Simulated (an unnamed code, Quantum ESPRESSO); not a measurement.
# Ir(100), 5 layers, one monolayer of Co on bridge sites: vacuum level and surface dipole, part 3 of 10

Wanted: work functions and the surface dipole of Ir(100), 5 layers, one monolayer of Co on bridge sites at several levels, with their cost.

Quantum ESPRESSO 7.5; plane-wave DFT, PBE, GBRV ultrasoft pseudopotentials; geometry and cross-check by the unnamed code with PAW datasets.

So far. Step 4 (Potential by pp.x): The vacuum is flat to 0.2 meV/Å, so its level is well defined. Inside the slab the curve depends on the local part of the pseudopotentials; only the vacuum level has a meaning of its own. Step 5 (Planar and running averages): Where the running mean is not flat inside, average.x's window, rounded to the grid, doesn't match the spacings there.

## (6) Density by pp.x

plot_num = 0 writes the valence density.

Contents of rho.in:

```
&inputpp
  prefix = 'scf'
  outdir = './out'
  filplot = 'rho.dat'
  plot_num = 0
/
```

Run with:

```
$ OMP_NUM_THREADS=1 mpirun -n 4 pp.x -in rho.in > rho.out
```

What it wrote:

```text
[banner, memory and clock lines left out]
Program POST-PROC v.7.5 starts

          URL

     ./out/scf.save/

     IMPORTANT: XC functional enforced from input :
     Exchange-correlation= PBE
                           (   1   4   3   4   0   0   0)
     Any further DFT definition will be discarded
     Please, verify this is what you really want

     Check: negative core charge=   -0.000006

     negative rho (up, down):  1.550E+00 0.000E+00

     Adding external electric field

     Computed dipole along edir(3) :
        Dipole                0.0921 Ry au,          0.2341 Debye
        Dipole field          0.0009 Ry au,

        Potential amp.       -0.0844 Ry
        Total length         48.4012 bohr

     Calling punch_plot, plot_num =   0
     Writing data to file  rho.dat
     Message from routine chdens:
     namelist plot not found or invalid, exiting
```

This step gave:

* electrons by integration: 92.00 e

Mean over planes. Table of valence density, planar mean by z:

```tsv
z (Å)	valence density, planar mean (e/Å³)
4.5	9.8e-5
5.0	3.7e-4
5.5	0.00146
6.0	0.00563
6.5	0.0224
7.0	0.0876
7.5	0.397
8.0	1.47
8.5	1.49
9.0	0.675
9.5	0.644
10.0	1.51
10.5	1.49
11.0	0.575
11.5	0.775
12.0	1.46
12.5	1.40
13.0	0.491
13.5	0.791
14.0	1.44
14.5	1.38
15.0	0.513
15.5	0.997
16.0	1.37
16.5	1.15
17.0	0.369
17.5	0.749
18.0	3.03
18.5	0.695
19.0	0.0966
19.5	0.0269
20.0	0.00797
20.5	0.00242
21.0	7.4e-4
21.5	2.3e-4
```

Valence density in the ca plane at fractional y = 0.000, with atoms of Ir and Co within 0.2 Å of it. It is the smooth field of the valence electrons, not physical close to the nuclei.

Ten steps, logarithmic in the rise over the least value, from '0' (-5 e/Å³) to '9' (37 e/Å³), each cell a mean:
```
65555556666555555566665555555555555555555555
55555556666555555566655556555555555555555555
55555555555555555555555678655555555555555555
55555555555555555555555699755555555555555555
55555555555555555555555689755555555555555555
55555555665555555556655566555555555555555555
65555556666555555566665555555555555555555555
65555556436555555660565555555555555555555555
```
Columns run along c (16.0 Å, from fractional 0.34 to 0.94 of the cell), rows up along a (2.7 Å). Atoms in or near the plane, at fractional coordinates: Ir at (0.46, 0.00), Ir at (0.60, 0.00), Co at (0.67, 0.50).

The density integrates to 92.000 electrons, as the 92 of the input ask.

## (7) Projected density of states

Projections on atomic orbitals tell which layers and orbitals hold the states near the zero of energy.

Contents of pdos.in:

```
&projwfc
  prefix = 'scf'
  outdir = './out'
  filpdos = 'pdos'
  Emin = -0.923
  Emax = 11.077
  DeltaE = 0.1
  ngauss = 0
  degauss = 0.01
/
```

Run with:

```
$ OMP_NUM_THREADS=1 mpirun -n 4 projwfc.x -in pdos.in > pdos.out
```

What it wrote:

```text
[banner, memory and clock lines left out]
Program PROJWFC v.7.5 starts

          URL

     ./out/scf.save/

     IMPORTANT: XC functional enforced from input :
     Exchange-correlation= PBE
                           (   1   4   3   4   0   0   0)
     Any further DFT definition will be discarded
     Please, verify this is what you really want

     Check: negative core charge=   -0.000006

     negative rho (up, down):  1.550E+00 0.000E+00

     Adding external electric field

     Computed dipole along edir(3) :
        Dipole                0.0921 Ry au,          0.2341 Debye
        Dipole field          0.0009 Ry au,

        Potential amp.       -0.0844 Ry
        Total length         48.4012 bohr

     Gaussian broadening (read from input): ngauss,degauss=   0    0.010000

     Calling projwave ....
     one sub-group per band group will be used

     linear algebra parallelized on   4 procs

  Problem Sizes
  natomwfc =           73
  nx       =           37
  nbnd     =           55
  nkstot   =           52
  npwx     =         1446
  nkb      =          123

     Atomic states used for projection
     (read from pseudopotential files):

     state #   1: atom   1 (Ir ), wfc  1 (l=1 m= 1)
     state #   2: atom   1 (Ir ), wfc  1 (l=1 m= 2)
     state #   3: atom   1 (Ir ), wfc  1 (l=1 m= 3)
     state #   4: atom   1 (Ir ), wfc  2 (l=2 m= 1)
     state #   5: atom   1 (Ir ), wfc  2 (l=2 m= 2)
     state #   6: atom   1 (Ir ), wfc  2 (l=2 m= 3)
     state #   7: atom   1 (Ir ), wfc  2 (l=2 m= 4)
     state #   8: atom   1 (Ir ), wfc  2 (l=2 m= 5)
     state #   9: atom   1 (Ir ), wfc  3 (l=0 m= 1)
     state #  10: atom   1 (Ir ), wfc  4 (l=1 m= 1)
     state #  11: atom   1 (Ir ), wfc  4 (l=1 m= 2)
     state #  12: atom   1 (Ir ), wfc  4 (l=1 m= 3)
     state #  13: atom   2 (Ir ), wfc  1 (l=1 m= 1)
     state #  14: atom   2 (Ir ), wfc  1 (l=1 m= 2)
     state #  15: atom   2 (Ir ), wfc  1 (l=1 m= 3)
     state #  16: atom   2 (Ir ), wfc  2 (l=2 m= 1)
     state #  17: atom   2 (Ir ), wfc  2 (l=2 m= 2)
     state #  18: atom   2 (Ir ), wfc  2 (l=2 m= 3)
     state #  19: atom   2 (Ir ), wfc  2 (l=2 m= 4)
     state #  20: atom   2 (Ir ), wfc  2 (l=2 m= 5)
     state #  21: atom   2 (Ir ), wfc  3 (l=0 m= 1)
     state #  22: atom   2 (Ir ), wfc  4 (l=1 m= 1)
     state #  23: atom   2 (Ir ), wfc  4 (l=1 m= 2)
     state #  24: atom   2 (Ir ), wfc  4 (l=1 m= 3)
     state #  25: atom   3 (Ir ), wfc  1 (l=1 m= 1)
     state #  26: atom   3 (Ir ), wfc  1 (l=1 m= 2)
     state #  27: atom   3 (Ir ), wfc  1 (l=1 m= 3)
     state #  28: atom   3 (Ir ), wfc  2 (l=2 m= 1)
     state #  29: atom   3 (Ir ), wfc  2 (l=2 m= 2)
     state #  30: atom   3 (Ir ), wfc  2 (l=2 m= 3)
     state #  31: atom   3 (Ir ), wfc  2 (l=2 m= 4)
     state #  32: atom   3 (Ir ), wfc  2 (l=2 m= 5)
     state #  33: atom   3 (Ir ), wfc  3 (l=0 m= 1)
     state #  34: atom   3 (Ir ), wfc  4 (l=1 m= 1)
     state #  35: atom   3 (Ir ), wfc  4 (l=1 m= 2)
     state #  36: atom   3 (Ir ), wfc  4 (l=1 m= 3)
     state #  37: atom   4 (Ir ), wfc  1 (l=1 m= 1)
     state #  38: atom   4 (Ir ), wfc  1 (l=1 m= 2)
     state #  39: atom   4 (Ir ), wfc  1 (l=1 m= 3)
     state #  40: atom   4 (Ir ), wfc  2 (l=2 m= 1)
     state #  41: atom   4 (Ir ), wfc  2 (l=2 m= 2)
     state #  42: atom   4 (Ir ), wfc  2 (l=2 m= 3)
     state #  43: atom   4 (Ir ), wfc  2 (l=2 m= 4)
     state #  44: atom   4 (Ir ), wfc  2 (l=2 m= 5)
     state #  45: atom   4 (Ir ), wfc  3 (l=0 m= 1)
     state #  46: atom   4 (Ir ), wfc  4 (l=1 m= 1)
     state #  47: atom   4 (Ir ), wfc  4 (l=1 m= 2)
     state #  48: atom   4 (Ir ), wfc  4 (l=1 m= 3)
     state #  49: atom   5 (Ir ), wfc  1 (l=1 m= 1)
     state #  50: atom   5 (Ir ), wfc  1 (l=1 m= 2)
     state #  51: atom   5 (Ir ), wfc  1 (l=1 m= 3)
     state #  52: atom   5 (Ir ), wfc  2 (l=2 m= 1)
     state #  53: atom   5 (Ir ), wfc  2 (l=2 m= 2)
     state #  54: atom   5 (Ir ), wfc  2 (l=2 m= 3)
     state #  55: atom   5 (Ir ), wfc  2 (l=2 m= 4)
     state #  56: atom   5 (Ir ), wfc  2 (l=2 m= 5)
     state #  57: atom   5 (Ir ), wfc  3 (l=0 m= 1)
     state #  58: atom   5 (Ir ), wfc  4 (l=1 m= 1)
     state #  59: atom   5 (Ir ), wfc  4 (l=1 m= 2)
     state #  60: atom   5 (Ir ), wfc  4 (l=1 m= 3)
     state #  61: atom   6 (Co ), wfc  1 (l=0 m= 1)
     state #  62: atom   6 (Co ), wfc  2 (l=1 m= 1)
     state #  63: atom   6 (Co ), wfc  2 (l=1 m= 2)
     state #  64: atom   6 (Co ), wfc  2 (l=1 m= 3)
     state #  65: atom   6 (Co ), wfc  3 (l=2 m= 1)
     state #  66: atom   6 (Co ), wfc  3 (l=2 m= 2)
     state #  67: atom   6 (Co ), wfc  3 (l=2 m= 3)
     state #  68: atom   6 (Co ), wfc  3 (l=2 m= 4)
     state #  69: atom   6 (Co ), wfc  3 (l=2 m= 5)
     state #  70: atom   6 (Co ), wfc  4 (l=0 m= 1)
     state #  71: atom   6 (Co ), wfc  5 (l=1 m= 1)
     state #  72: atom   6 (Co ), wfc  5 (l=1 m= 2)
     state #  73: atom   6 (Co ), wfc  5 (l=1 m= 3)

[... projections of each state ...]
Lowdin Charges:

     Atom #   1: total charge =  14.9786, s =  0.4221,
     Atom #   1: total charge =  14.9786, p =  6.8351, pz=  2.1997, px=  2.3179, py=  2.3175,
     Atom #   1: total charge =  14.9786, d =  7.7214, dz2=  1.6480, dxz=  1.5390, dyz=  1.5264, dx2-y2=  1.4885, dxy=  1.5196,
     Atom #   2: total charge =  14.9894, s =  0.3288,
     Atom #   2: total charge =  14.9894, p =  7.0384, pz=  2.3690, px=  2.3348, py=  2.3345,
     Atom #   2: total charge =  14.9894, d =  7.6223, dz2=  1.6416, dxz=  1.4352, dyz=  1.4372, dx2-y2=  1.4961, dxy=  1.6123,
     Atom #   3: total charge =  14.9936, s =  0.3262,
     Atom #   3: total charge =  14.9936, p =  7.0124, pz=  2.3405, px=  2.3367, py=  2.3352,
     Atom #   3: total charge =  14.9936, d =  7.6550, dz2=  1.6256, dxz=  1.4706, dyz=  1.4658, dx2-y2=  1.4495, dxy=  1.6435,
     Atom #   4: total charge =  15.0054, s =  0.3281,
     Atom #   4: total charge =  15.0054, p =  7.0268, pz=  2.3487, px=  2.3353, py=  2.3428,
     Atom #   4: total charge =  15.0054, d =  7.6505, dz2=  1.6162, dxz=  1.4686, dyz=  1.4722, dx2-y2=  1.4612, dxy=  1.6323,
     Atom #   5: total charge =  15.0722, s =  0.3880,
     Atom #   5: total charge =  15.0722, p =  7.0584, pz=  2.3706, px=  2.3485, py=  2.3393,
     Atom #   5: total charge =  15.0722, d =  7.6258, dz2=  1.5781, dxz=  1.4410, dyz=  1.4799, dx2-y2=  1.4961, dxy=  1.6308,
     Atom #   6: total charge =  16.8653, s =  2.3997,
     Atom #   6: total charge =  16.8653, p =  6.7727, pz=  2.1985, px=  2.3096, py=  2.2647,
     Atom #   6: total charge =  16.8653, d =  7.6929, dz2=  1.4586, dxz=  1.5009, dyz=  1.6412, dx2-y2=  1.4780, dxy=  1.6143,
     Spilling Parameter:   0.0010
```

Numbers from this step:

| Quantity | Value |
| --- | --- |
| spilling of the projection | 0.001 |

Projected DOS an atom over height of the atomic layer and energy from the Fermi level. Columns are the atomic layers from the bottom up.

Ten even steps from '0' (0.01 states/eV) to '9' (4.02 states/eV), each cell a mean:
```
333323
322336
322228
422229
422229
422229
423224
311212
421231
332342
344431
234341
222230
233240
222241
121220
142320
132320
133320
022210
012110
000000
```
Columns: height of the atomic layer (Å) from 8.3 to 18.0; rows upwards: energy from the Fermi level (eV) from -8.00 to 0.900.

The atomic orbitals miss 0.1 % of the occupied states; for empty states the projections can miss much more.

## (8) Self-consistent run, with startingpot = atomic

A first try, with the settings that serve most slabs.

Contents of esm.try.in:

```
&control
  prefix = 'esm'
  outdir = './out'
  pseudo_dir = './pseudo'
  calculation = 'scf'
  tprnfor = .true.
/
&system
  ibrav = 0
  nat = 6
  ntyp = 2
  ecutwfc = 40
  ecutrho = 200
  occupations = 'smearing'
  smearing = 'mv'
  degauss = 0.02
  assume_isolated = 'esm'
  esm_bc = 'bc1'
/
&electrons
  conv_thr = 1e-07
  mixing_beta = 0.4
  electron_maxstep = 120
  mixing_mode = 'local-TF'
/
ATOMIC_SPECIES
  Ir  192.2170  ir_pbe_v1.2.uspp.F.UPF
  Co  58.9332  co_pbe_v1.2.uspp.F.UPF
CELL_PARAMETERS angstrom
  2.71529003980000 0.00000000000000 0.00000000000000
  0.00000000000000 2.71529003980000 0.00000000000000
  0.00000000000000 0.00000000000000 26.68000000000000
ATOMIC_POSITIONS crystal
  Ir  0.000000000000 0.000000000000 -0.181805035141
  Ir  0.500000000000 0.500000000000 -0.109841017141
  Ir  0.000000000000 0.000000000000 -0.037876999141
  Ir  0.500000000000 0.500000000000 0.036416219551
  Ir  0.000000000000 0.000000000000 0.108221843622
  Co  0.500000000000 0.000000000000 0.181805035141
K_POINTS automatic
  10 10 1 0 0 0
```

Run with:

```
$ OMP_NUM_THREADS=1 mpirun -n 4 pw.x -nk 4 -in esm.try.in > esm.try.out
```

What it wrote:

```text
[banner, memory and clock lines left out]
Program PWSCF v.7.5 starts

          URL

     Message from routine setup:
     using ibrav=0 with symmetry is DISCOURAGED, use correct ibrav instead

     G-vector sticks info

     bravais-lattice index     =            0
     lattice parameter (alat)  =       5.1312  a.u.
     unit-cell volume          =    1327.4399 (a.u.)^3
     number of atoms/cell      =            6
     number of atomic types    =            2
     number of electrons       =        92.00
     number of Kohn-Sham states=           55
     kinetic-energy cutoff     =      40.0000  Ry
     charge density cutoff     =     200.0000  Ry
     scf convergence threshold =      1.0E-07
     mixing beta               =       0.4000
     number of iterations used =            8  local-TF  mixing
     Exchange-correlation= SLA  PW   PBE  PBE
                           (   1   4   3   4   0   0   0)

     Effective Screening Medium Method
     Boundary Conditions: Vacuum-Slab-Vacuum
     total charge in unit cell        =   0.0000
     grid points for fit at edges     =        4

     celldm(1)=   5.131155  celldm(2)=   0.000000  celldm(3)=   0.000000
     celldm(4)=   0.000000  celldm(5)=   0.000000  celldm(6)=   0.000000

     crystal axes: (cart. coord. in units of alat)
               a(1) = (   1.000000   0.000000   0.000000 )
               a(2) = (   0.000000   1.000000   0.000000 )
               a(3) = (   0.000000   0.000000   9.825838 )

     reciprocal axes: (cart. coord. in units 2 pi/alat)
               b(1) = (  1.000000  0.000000  0.000000 )
               b(2) = (  0.000000  1.000000  0.000000 )
               b(3) = (  0.000000  0.000000  0.101772 )

     PseudoPot. # 1 for Ir read from file:
     ./pseudo/ir_pbe_v1.2.uspp.F.UPF
     Pseudo is Ultrasoft + core correction, Zval = 15.0
     Generated by new atomic code, or converted to UPF format
     Using radial grid of  983 points,  7 beta functions with:
                l(1) =   0
                l(2) =   0
                l(3) =   1
                l(4) =   1
                l(5) =   1
                l(6) =   2
                l(7) =   2
     Q(r) pseudized with  8 coefficients,  rinner =    1.400   1.400   1.400
                                                       1.400   1.400

     PseudoPot. # 2 for Co read from file:
     ./pseudo/co_pbe_v1.2.uspp.F.UPF
     Pseudo is Ultrasoft + core correction, Zval = 17.0
     Generated by new atomic code, or converted to UPF format
     Using radial grid of  863 points,  6 beta functions with:
                l(1) =   0
                l(2) =   0
                l(3) =   1
                l(4) =   1
                l(5) =   2
                l(6) =   2
     Q(r) pseudized with  8 coefficients,  rinner =    1.200   1.200   1.200
                                                       1.200   1.200

[...]
c_bands:  3 eigenvalues not converged
     c_bands:  1 eigenvalues not converged
     c_bands:  5 eigenvalues not converged
     ethr =  1.00E-02,  avg # of iterations = 83.6

     negative rho (up, down):  5.166E+01 0.000E+00

     total energy              =     386.49857330 Ry
     estimated scf accuracy    <   15183.32161707 Ry

     iteration # 24     ecut=    40.00 Ry     beta= 0.40
     Davidson diagonalization with overlap
     c_bands:  3 eigenvalues not converged
     c_bands:  3 eigenvalues not converged
     c_bands:  3 eigenvalues not converged
     c_bands:  3 eigenvalues not converged
     c_bands:  2 eigenvalues not converged
     c_bands:  3 eigenvalues not converged
     c_bands:  3 eigenvalues not converged
     ethr =  1.00E-02,  avg # of iterations = 80.6

     negative rho (up, down):  6.657E+01 0.000E+00

     total energy              =  -11035.65676506 Ry
     estimated scf accuracy    <   35699.53061389 Ry

     iteration # 25     ecut=    40.00 Ry     beta= 0.40
     Davidson diagonalization with overlap
     c_bands:  5 eigenvalues not converged
     c_bands:  1 eigenvalues not converged
     c_bands:  1 eigenvalues not converged
     c_bands:  1 eigenvalues not converged
     c_bands:  2 eigenvalues not converged
     c_bands:  2 eigenvalues not converged
     c_bands:  1 eigenvalues not converged
     c_bands:  1 eigenvalues not converged
     ethr =  1.00E-02,  avg # of iterations = 18.8

     negative rho (up, down):  8.567E+01 0.000E+00

     total energy              =   -9454.50343313 Ry
     estimated scf accuracy    <   33041.24585477 Ry

     iteration # 26     ecut=    40.00 Ry     beta= 0.40
     Davidson diagonalization with overlap
     c_bands:  3 eigenvalues not converged
     ethr =  1.00E-02,  avg # of iterations = 30.4

     negative rho (up, down):  8.632E+01 0.000E+00

     total energy              =  -11656.73122725 Ry
     estimated scf accuracy    <   23422.47475787 Ry

     iteration # 27     ecut=    40.00 Ry     beta= 0.40
     Davidson diagonalization with overlap
     c_bands:  4 eigenvalues not converged
     c_bands:  1 eigenvalues not converged
     c_bands:  2 eigenvalues not converged
     c_bands:  1 eigenvalues not converged
     c_bands:  3 eigenvalues not converged
     c_bands:  3 eigenvalues not converged
     c_bands:  4 eigenvalues not converged
     ethr =  1.00E-02,  avg # of iterations = 18.1

     negative rho (up, down):  1.053E+02 0.000E+00

     total energy              =  -26080.35884172 Ry
     estimated scf accuracy    <   28265.49411697 Ry

     iteration # 28     ecut=    40.00 Ry     beta= 0.40
     Davidson diagonalization with overlap
     c_bands:  4 eigenvalues not converged
     c_bands:  4 eigenvalues not converged
     c_bands:  5 eigenvalues not converged
     c_bands:  5 eigenvalues not converged
     c_bands:  2 eigenvalues not converged
     c_bands:  4 eigenvalues not converged
     c_bands:  5 eigenvalues not converged
     ethr =  1.00E-02,  avg # of iterations = 23.8

     negative rho (up, down):  5.094E+01 0.000E+00

     total energy              =   19196.72623994 Ry
     estimated scf accuracy    <   37105.95221596 Ry

     iteration # 29     ecut=    40.00 Ry     beta= 0.40
     Davidson diagonalization with overlap
     c_bands:  4 eigenvalues not converged
[MPI's abort notice left out]

"abort". This may have caused other processes in the application to be
terminated by signals sent by prterun (as reported here).
```

This try failed: “exit 1”.

The message is a late symptom: the SCF loop had diverged, with an estimated accuracy of 3.71e+04 Ry in its last cycle.

[end of part 3 of 10]

[Logs are printed without paths, hosts, clocks, repeated set-up lines and the standing remarks that a program may print on its own settings, such as how far it seeks lower states.]

[Hosts, paths, dates, database ids (printed as entryN), source tags and the programs' standing remarks are cut or masked in the printed files.]

[Maps of the electrostatic potential energy from the unnamed code leave out the sawtooth potential of an applied field or a dipole correction, so their vacuum need not be flat; planar profiles and work functions include it.]
